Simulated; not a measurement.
Entries from a set of simulations; values are calculated unless marked as measured.

```json
{"subject": "ZnS3: relaxing a made-up structure", "lattice_ang": [[6.5303, 0.0, 0.0], [0.0, 6.5303, -0.0], [0.0, -0.0, 4.2866]], "atoms": [["Zn", 0.0, 1.0, 0.0], ["Zn", 0.5, 0.5, 0.0], ["S", 0.1829, 0.6829, 0.9078], ["S", 0.3171, 0.1829, 0.0922], ["S", 0.0, 0.5, 0.1856], ["S", 0.5, 1.0, 0.8144], ["S", 0.8171, 0.3171, 0.9078], ["S", 0.6829, 0.8171, 0.0922]], "method": "DFT, r2SCAN, plane-wave PAW, files of the set soft_1, scalar-relativistic, no spin, cell and ions relaxed at zero pressure; PAW set soft_1 (and 1 further level or step)", "program": "unnamed code", "settings_of_one_run": "cutoff 500 eV, 4×4×7 k-mesh, Fermi-Dirac occupations, smearing width 0.05 eV, PAW set soft 1", "cost": "2 runs, 47 s in all on 4 threads of AMD EPYC 9B45 (Zen 5), shared host (the runs of this entry)", "results": {"space_group_relaxed": "P-42_1m", "conventional_cell": "a = 6.530, b = 6.530, c = 4.287 Å; α = 90.0°, β = 90.0°, γ = 90.0°", "volume_per_atom": "22.85 Å³ (guess 21.30)"}}
```

```json
{"subject": "TiB6, from a guessed structure to a relaxed one", "lattice_ang": [[4.0539, 0.0, 0.0], [0.0, 4.0539, -0.0], [0.0, -0.0, 4.0539]], "atoms": [["Ti", 0.0, 1.0, 0.0], ["B", 0.5, 0.5, 0.802], ["B", 0.5, 0.5, 0.198], ["B", 0.5, 0.802, 0.5], ["B", 0.802, 0.5, 0.5], ["B", 0.5, 0.198, 0.5], ["B", 0.198, 0.5, 0.5]], "method": "DFT, PBE, plane-wave PAW, files of the set soft_1, scalar-relativistic, no spin, cell and ions relaxed at zero pressure; PAW set soft_1 (and 1 further level or step)", "program": "unnamed code", "settings_of_one_run": "cutoff 420 eV, 6×6×6 k-mesh, Fermi-Dirac occupations, smearing width 0.05 eV, PAW set soft 1", "cost": "2 runs, 2.6 s in all on 4 threads of AMD EPYC 9B45 (Zen 5), shared host (the runs of this entry)", "notes": "Bands cross the Fermi level, so it is a metal or semimetal at this level. The runs have no spin, and magnetism wasn’t tested.", "results": {"space_group_relaxed": "Pm-3m", "conventional_cell": "a = 4.054, b = 4.054, c = 4.054 Å; α = 90.0°, β = 90.0°, γ = 90.0°", "volume_per_atom": "9.52 Å³ (guess 10.68)"}}
```

[Logs are printed without paths, hosts, clocks, repeated set-up lines and the standing remarks that a program may print on its own settings, such as how far it seeks lower states.]

[Hosts, paths, dates, database ids (printed as entryN), source tags and the programs' standing remarks are cut or masked in the printed files.]
